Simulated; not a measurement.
# Phonon-limited resistivity of Ac (Fm-3m), part 2 of 4

How good a conductor is Ac (Fm-3m) when only phonons scatter, and how much computing does the answer need?

DFT PBEsol, scalar-relativistic, plane waves, PAW.

So far. Step 3 (Ground state at the measured cell): At 4.0 GPa the cell is away from the equilibrium volume of this level: left free, it would expand. Step 4 (Lattice stability: q 2×2×2, k 6×6×6): Among the solved wavevectors the lowest mode, translations apart, is 43.8 cm⁻¹, so these are real on this k mesh.

## 5. Electron–phonon run: q 2×2×2, k 6×6×6, scattering 8×8×8

A first run on coarse meshes.

Contents of input.yaml:

```yaml
crystal:
  lattice:
    - [0.0, 2.6555, 2.6555]
    - [2.6555, 0.0, 2.6555]
    - [2.6555, 2.6555, 0.0]
  atoms:
    - { symbol: Ac, position: [0.0, 0.0, 0.0] }
kpoints:
  mp_grid: { grid: [6, 6, 6] }
hamiltonian:
  xc: pbesol
scf:
  occupations: { method: methfessel_paxton, width: 0.2 }
output:
  eigenvalues: true
phonons:
  method: dfpt
  qmesh: [2, 2, 2]
  temperatures: { t_max: 400, t_step: 50 }
  qpath:
    path:
      - [[0.0, 0.0, 0.0], [0.5, 0.0, 0.5], [0.625, 0.25, 0.625]]
      - [[0.375, 0.375, 0.75], [0.0, 0.0, 0.0], [0.5, 0.5, 0.5], [0.5, 0.25, 0.75], [0.5, 0.0, 0.5]]
    npoints: 10
  electrical_resistivity:
    mesh: [8, 8, 8]
    temperatures: [20.0, 50.0, 77.0, 100.0, 150.0, 200.0, 300.0, 400.0]
  superconductivity: { mesh: [8, 8, 8], eliashberg_equations: false }
  electron_occupations: "off"
  masses: [{ species: Ac, mass: 227.028 }]
```

Run with:

```sh
> dft run input.yaml --threads 4 --pin off --max-ram 8192MiB --backend cpu --events-out ev --progress --plain --runs-dir out
```

Numbers of over 12 decimals in the logs are rounded to 6 here.

The program printed:

```text
[...]
Crystal: 1 atoms, lattice volume = 37.451 Å³
Basis set: ecut = 590 eV, 1243 PW (Γ), exchange–correlation on 72×72×72 points (8 copies of the dense FFT grid, shifted against one another)
Bands: 15, of which v1, the nominal top of the filled ones, is band 11 counted from 1 (10 counted from 0)
Symmetry: 48 space group operations
k-points: 16 of 216
[...]
SCF iter   1: F=—  HF=-15858.365898 eV  |F-HF|=—  |Δ(HF+E_count)|=         —  Δρ=1.28e-2  dr2=8.85e-2  ethr=3.10e-3  ⟨swp⟩=7.8  Hψ=1536  notcnv=0
[...]
SCF iter   7: F=-15858.326451 eV  HF=-15858.326451 eV  |F-HF|=5.46e-12  |Δ(HF+E_count)|=  5.09e-11  S|Δr|=    0.00e0  Δρ=1.32e-7  dr2=2.48e-12  ethr=1.00e-12  ⟨swp⟩=10.0  Hψ=1736  notcnv=0
SCF 1 converged in 7 iterations: F = -15858.326451 eV  dr2 = 2.48e-12
[...]
SCF iter   1: F=—  HF=-15858.365898 eV  |F-HF|=—  |Δ(HF+E_count)|=         —  Δρ=1.28e-2  dr2=8.85e-2  ethr=3.10e-3  ⟨swp⟩=7.8  Hψ=1536  notcnv=0
[...]
SCF iter   7: F=-15858.326451 eV  HF=-15858.326451 eV  |F-HF|=7.28e-12  |Δ(HF+E_count)|=  2.91e-11  S|Δr|=    0.00e0  Δρ=1.32e-7  dr2=2.50e-12  ethr=1.00e-12  ⟨swp⟩=3.9  Hψ=696  notcnv=0
SCF 2 converged in 7 iterations: F = -15858.326451 eV  dr2 = 2.50e-12
[...]
SCF converged after 7 iterations
[...]
Free energy (F): -15858.326451 eV
[...]
Internal energy: -15858.330436 eV  (E = F + TS)
E sigma→0 (E₀):  -15858.327447 eV
Entropy (-TS):   0.003985 eV (3.985 meV/atom)
Fermi energy:    15.262259 eV
[...]
--- Band table (eV; the first three rows and the last of 16) ---
  k-point 0: bands = [... 7 lower, 1.3178, 1.3178, 11.0429, 17.0451, 17.0451, 17.0451, 17.7818, 19.4699]
  k-point 1: bands = [... 7 lower, 1.2445, 1.2445, 12.0390, 16.0017, 17.2674, 17.2674, 18.7700, 18.7828]
  k-point 2: bands = [... 7 lower, 1.1030, 1.1030, 12.9877, 16.8786, 17.0017, 17.0017, 18.1443, 19.2095]
  k-point 15: bands = [... 7 lower, 0.1729, 0.4726, 13.8424, 14.7884, 17.5347, 17.8869, 19.9345, 20.0255]
[...]
ASR residual: 4.393e-4 → 0.000e0 eV/Å²; symmetrization residual: 7.397e-11 eV/Å²
  ASR residual per site (eV/Å²): 4.39e-4
  Γ frequencies (cm⁻¹): 0.00 0.00 0.00
--- Phonons (arbitrary-q DFPT): 3 irreducible q on the 2×2×2 mesh ---
[...]
interpolated dispersion: 62 rows × 3 modes
[...]
--- Electrical resistivity: potentials and phonons of a 2×2×2 supercell ---
  scattering by harmonic phonons alone, with no dipole-dipole term; scattering by other electrons, impurities, surfaces and spin disorder is left out, and so is spin–orbit coupling
  the resistivity is that of a variational response, whose dependence on the energy is improved iteratively
  at the Fermi level of each mesh (of a tensor a third of its trace):
           mesh   spin    states/(eV spin)  plasma energy (eV)         λ      λ_tr    ħω_log (meV)
          8×8×8                     0.8500              6.5313    1.0883    1.0408           7.327
          4×4×4                     0.8477              5.7517    1.1650    1.2978           7.205
  resistivity on the deck's mesh, µΩ·cm:
     T (K)       trace/3  mesh converged            xx            yy            zz    lowest order   relaxation time
     20.00     4.1659e-1              no     4.1659e-1     4.1659e-1     4.1659e-1       5.6960e-1         4.1708e-1
     50.00      3.6904e0              no      3.6904e0      3.6904e0      3.6904e0        3.8380e0          3.8467e0
     77.00      6.7091e0              no      6.7091e0      6.7091e0      6.7091e0        6.8040e0          7.0546e0
    100.00      9.1454e0              no      9.1454e0      9.1454e0      9.1454e0        9.2300e0          9.6373e0
    150.00      1.4255e1              no      1.4255e1      1.4255e1      1.4255e1        1.4351e1          1.5046e1
    200.00      1.9254e1              no      1.9254e1      1.9254e1      1.9254e1        1.9376e1          2.0334e1
    300.00      2.9115e1              no      2.9115e1      2.9115e1      2.9115e1        2.9310e1          3.0767e1
    400.00      3.8880e1              no      3.8880e1      3.8880e1      3.8880e1        3.9183e1          4.1105e1
  mean free path at 20 K (of a tensor a third of its trace): 214 nm by what each carries, 172 by the Fermi surface alone
  Hall coefficient in a weak field at 20 K (a third of the trace): -1.243e-10 m³/C (how far it moves between the two finest meshes is not known); by each state's relaxation time: -1.287e-10 m³/C; by a constant relaxation time: -9.367e-11 m³/C
[...]
the resistivity times a path that all electrons share, by the Fermi surface of the deck's mesh alone (a third of the trace): 7.157e-16 Ω·m²
  not converged in the mesh (λ; λ_tr; the resistivity at 20 K by 65.36 %; the resistivity at 50 K by 66.87 %; the resistivity at 77 K by 66.63 %; the resistivity at 100 K by 66.99 %; the resistivity at 150 K by 67.57 %; the resistivity at 200 K by 67.76 %; the resistivity at 300 K by 67.49 %; the resistivity at 400 K by 66.75 %): between neighbouring meshes, the two finest first, λ moves by 7.04 %, λ_tr by 24.70 % and the resistivity by up to 67.76 %; an estimate, no bound, puts it up to 5.1e-7 % above the Boltzmann equation's exact value after up to 5 iterations (at most 30 are made, fewer where the estimate is under 1.0e-6 % of each spin channel's own resistivity)
  vibrations of 8 cells: unjudged by the run; compare a larger repeat
  the changes of the potential over all sites missed a rigid shift's by 0.00 % (the site terms' by 0.02 %)
  between the force constants' wavevectors the phonons are obtained by Fourier interpolation alone: phonons.electron_occupations is off
--- Superconductivity: potentials and phonons of a 2×2×2 supercell ---
  pairing by harmonic phonons, in the closed forms alone; spin fluctuations are left out, and so is spin–orbit coupling
           mesh         λ    ħω_log (meV)  μ* declared at (meV)
          8×8×8    1.0883           7.327                7.834
          4×4×4    1.1650           7.205                7.693
  λ by the species' shares of the modes' patterns: Ac 1.0883
  transition temperature on the deck's mesh (K), isotropic and anisotropic, restricted to the Fermi surface (FSR) and over the full bandwidth (FBW), and the last with the density of states resolved in a narrower window:
        μ*   McMillan   Allen–Dynes      iso. FSR      iso. FBW    aniso. FSR    aniso. FBW  narrow window
      0.08      7.278         7.794             -             -             -             -              -
      0.10      6.700         7.134             -             -             -             -              -
      0.12      6.129         6.495             -             -             -             -              -
      0.13      5.847         6.182             -             -             -             -              -
      0.14      5.568         5.875             -             -             -             -              -
      0.16      5.019         5.275             -             -             -             -              -
      0.20      3.966         4.143             -             -             -             -              -
  not judged without the Eliashberg equations: between neighbouring meshes, the two finest first, λ moves by 7.04 %
  vibrations of 8 cells: unjudged by the run; compare a larger repeat
[...]
```

Run time: 14 s. Hardware: 4 threads of Arm Neoverse V1, shared host; peak memory 0.66 GiB; 49 s of CPU time.

This step gave:

```yaml
resistivity_at_300_k: 29.12 μΩ cm
coupling_constant_lambda: 1.088
density_of_states_at_the_fermi_level: 0.85 states/eV a spin and cell
log_mean_phonon_energy_omega_log: 7.327 meV
transport_coupling_constant_lambda_tr: 1.041, 1.041, 1.041 (xx, yy, zz)
drude_plasma_energy: 6.531, 6.531, 6.531 eV (xx, yy, zz)
resistivity_times_mean_free_path: 7.157, 7.157, 7.157 × 10⁻¹⁶ Ω m² (xx, yy, zz)
second_moment_phonon_energy_omega: 7.834 meV
coupling_lambda_by_branch: 0.364, 0.369, 0.355 (branches by rank of frequency)
```

Some points of the scattering mesh along the symmetry lines, up to three branches each (those of largest λ), at most 39 rows; the frequencies are those of the scattering step, which can differ from the solved and plainly interpolated ones; single rows converge slowly. Mode couplings:

```
   q1     q2     q3  branch  ħω (meV)    λ_q  half width (meV)
0.125      0  0.125       1      3.02  0.258            0.0063
0.125      0  0.125       2      3.02  0.258            0.0063
0.125      0  0.125       3      3.32  0.459            0.0135
 0.25      0   0.25       1      6.25  0.163             0.017
 0.25      0   0.25       2      6.25  0.163             0.017
 0.25      0   0.25       3      6.74  0.512            0.0622
0.375      0  0.375       1      8.94  0.197            0.0421
0.375      0  0.375       2      8.94  0.197            0.0421
0.375      0  0.375       3      9.54  0.394            0.0958
  0.5      0    0.5       1     10.01  0.362            0.0969
  0.5      0    0.5       2     10.01  0.362            0.0969
  0.5      0    0.5       3     10.63  0.175            0.0527
0.625   0.25  0.625       1      8.99  0.378            0.0814
0.625   0.25  0.625       2      9.82  0.252            0.0649
0.625   0.25  0.625       3      9.82    0.6             0.154
0.375  0.375   0.75       1      8.99  0.378            0.0814
0.375  0.375   0.75       2      9.82  0.252            0.0649
0.375  0.375   0.75       3      9.82    0.6             0.154
 0.25   0.25    0.5       1      6.37  0.284            0.0307
 0.25   0.25    0.5       2       7.5  0.291            0.0438
 0.25   0.25    0.5       3      8.48  0.447            0.0859
0.125  0.125   0.25       1      3.15  0.393            0.0104
0.125  0.125   0.25       2      4.05  0.292            0.0128
0.125  0.125   0.25       3      5.06  0.285            0.0194
0.125  0.125  0.125       1      2.08  0.392           0.00452
0.125  0.125  0.125       2      2.08  0.392           0.00452
0.125  0.125  0.125       3      3.35   0.33           0.00987
 0.25   0.25   0.25       1      3.84  0.324            0.0128
 0.25   0.25   0.25       2      3.84  0.324            0.0128
 0.25   0.25   0.25       3      6.19   0.25            0.0255
0.375  0.375  0.375       1      5.02  0.536             0.036
0.375  0.375  0.375       2      5.02  0.536             0.036
0.375  0.375  0.375       3      8.08   0.35             0.061
  0.5    0.5    0.5       1      5.43   1.08            0.0853
  0.5    0.5    0.5       2      5.43   1.08            0.0853
  0.5    0.5    0.5       3      8.75   0.38            0.0777
  0.5  0.375  0.625       1      7.49  0.482            0.0722
  0.5  0.375  0.625       2      7.91   0.51            0.0852
  0.5  0.375  0.625       3      9.45  0.403            0.0961
```

By its own test the run is not converged in the mesh. λ = 1.09 and 29.1 μΩ cm at 300 K. The run's own test puts 67 % between its two finest meshes on the component of the resistivity at 300 K that moves most, so it is not converged.

## 6. Electron–phonon run: q 2×2×2, k 8×8×8, scattering 12×12×12

The next rung changes the k mesh of the density and its response; the scattering mesh, which samples the Fermi surface.

input.yaml, the sections that differ from step 5:

```yaml
kpoints:
  mp_grid: { grid: [8, 8, 8] }
phonons:
  method: dfpt
  qmesh: [2, 2, 2]
  temperatures: { t_max: 400, t_step: 50 }
  qpath:
    path:
      - [[0.0, 0.0, 0.0], [0.5, 0.0, 0.5], [0.625, 0.25, 0.625]]
      - [[0.375, 0.375, 0.75], [0.0, 0.0, 0.0], [0.5, 0.5, 0.5], [0.5, 0.25, 0.75], [0.5, 0.0, 0.5]]
    npoints: 10
  electrical_resistivity:
    mesh: [12, 12, 12]
    temperatures: [20.0, 50.0, 77.0, 100.0, 150.0, 200.0, 300.0, 400.0]
  superconductivity: { mesh: [12, 12, 12], eliashberg_equations: false }
  masses: [{ species: Ac, mass: 227.028 }]
# crystal, hamiltonian, scf, output: as in step 5
```

The program printed:

```text
[the first part of the log is left out]
  E_nonlocal   = 634.444853
  E_hartree    = 1101.654537
  E_xc         = -614.228816
  E_vxc        = -224.531751  (∫ρ·V_xc dr)
  E_paw        = -11479.387932  (= ΣΔE_a)
  E_vpaw       = -437.671822  (= ΣTr[D̂ρ^β])
  E_aug_tail   = 0.000800  (compensation charges beyond the density's cutoff)
  E_ewald      = -2741.008407
  E_core_change = 0.237809  (= ΣΔE_core)
  E_smearing   = -0.006444  (= −TS)
  E_closure    = 0.000000  (closes the sum)
  Σ components = -15858.332275   (vs F -15858.332275, Δ=0.00e0)
--- Band table (eV; the first three rows and the last of 29) ---
  k-point 0: bands = ["-58.9291", "-58.9291", "-58.9253", "-58.9253", "-58.9253", "-19.9828", "1.3022", "1.3022", "1.3022", "11.0439", "17.0336", "17.0336", "17.0336", "17.7593", "19.4615"]
  k-point 1: bands = ["-58.9291", "-58.9291", "-58.9252", "-58.9252", "-58.9252", "-19.9545", "0.9061", "1.2591", "1.2591", "11.6555", "16.1897", "17.1899", "17.1899", "18.7327", "18.9282"]
  k-point 2: bands = ["-58.9291", "-58.9291", "-58.9251", "-58.9249", "-58.9249", "-19.8851", "0.0831", "1.1575", "1.1575", "12.7199", "16.0605", "17.2175", "17.2175", "18.4407", "18.8155"]
  k-point 28: bands = ["-58.9292", "-58.9288", "-58.9248", "-58.9248", "-58.9241", "-19.7187", "-0.1605", "-0.1605", "0.4415", "14.4436", "16.0433", "16.0433", "17.0332", "19.9973", "19.9973"]
--- Phonons (Γ-DFPT): 1 representative perturbation + reference (Σ response iterations 4) ---
  ASR residual: 1.569e-4 → 0.000e0 eV/Å²; symmetrization residual: 5.093e-11 eV/Å²
  ASR residual per site (eV/Å²): 1.57e-4
  Γ frequencies (cm⁻¹): 0.00 0.00 0.00
--- Phonons (arbitrary-q DFPT): 3 irreducible q on the 2×2×2 mesh ---
  q = [0.0000, 0.0000, 0.0000] (star 1, of the zone-centre solve; hermiticity 1.26e-8, symmetrization 3.25e-7): 0.00 0.00 0.00
  q = [0.0000, 0.0000, -0.5000] (star 4, 1 solved perturbation on 150 of 512 k-point pairs; hermiticity 4.80e-13, symmetrization 1.07e-11): -29.19 -29.19 87.56
  q = [0.0000, -0.5000, -0.5000] (star 3, 2 solved perturbations in 154 linear systems a pass and spin channel, the states on 95 of 512 k-point pairs; hermiticity 3.66e-13, symmetrization 2.86e-12): 50.70 50.70 107.15
  sum rule: each row above includes the acoustic sum rule's correction from the zone centre's row sums; it moved no ω² by more than (0.43 cm⁻¹)²
  mesh force constants: q→R imaginary residual 0.00e0; ASR residual 1.569e-4 → 0.000e0 eV/Å²; symmetrization residual 2.665e-15 eV/Å²
  interpolated dispersion: 62 rows × 3 modes
  density of states and harmonic sums: on the 20×20×20 q-mesh, interpolated from the force constants of a 2×2×2 supercell (no non-analytic term)
  largest difference from the sums on the solved wave vectors: F 7.76e-2 eV, S 2.71e-4 and C_V 7.79e-5 eV/K
  zero-point energy: 0.008633 eV/cell   skipped modes (ω ≤ 0): 146, of them read as no rigid motion or as one in doubt: 143 (4.780e-1 modes/cell left out, lowest -29.19 cm⁻¹)   left out of the sums: 1.59e-1 of the cell's modes: C_V's classical limit lies that fraction below 3 k_B per atom; for a crystal, a wire or a layer, F and S can be off by more, and a phonons.interpolated_qmesh denser along its periods is the remedy for the sampling
Error: electrical resistivity: the mode of lowest frequency at the wavevector [0.0000, 0.0000, -0.5000] is imaginary, -29.19 cm⁻¹ (written negative): the force constants describe an unstable lattice; relax the structure, enlarge phonons.supercell (under dfpt, kpoints.mp_grid), or, with a block electrical_resistivity or superconductivity, name a file of force constants under which the crystal is stable (phonons.electron_phonon_force_constants)
The harmonic force constants that this run solved are whole in <dir>
```

Run time: 16 s. Hardware: 4 threads; peak memory 0.82 GiB.

The run ended with an error.

The program's message: “electrical resistivity: the mode of lowest frequency at the wavevector [0.0000, 0.0000, -0.5000] is imaginary, -29.19 cm⁻¹ (written negative): the force constants describe an unstable lattice; relax t …”

The run stops because a mode is imaginary on the scattering mesh, where no scattering rate is defined; denser k meshes, other smearings and, between solved wavevectors, finer q meshes show whether the instability is real.

[end of part 2 of 4]

[Logs are printed without paths, hosts, clocks, repeated set-up lines and the standing remarks that a program may print on its own settings, such as how far it seeks lower states.]

[Hosts, paths, dates, database ids (printed as entryN), source tags and the programs' standing remarks are cut or masked in the printed files.]
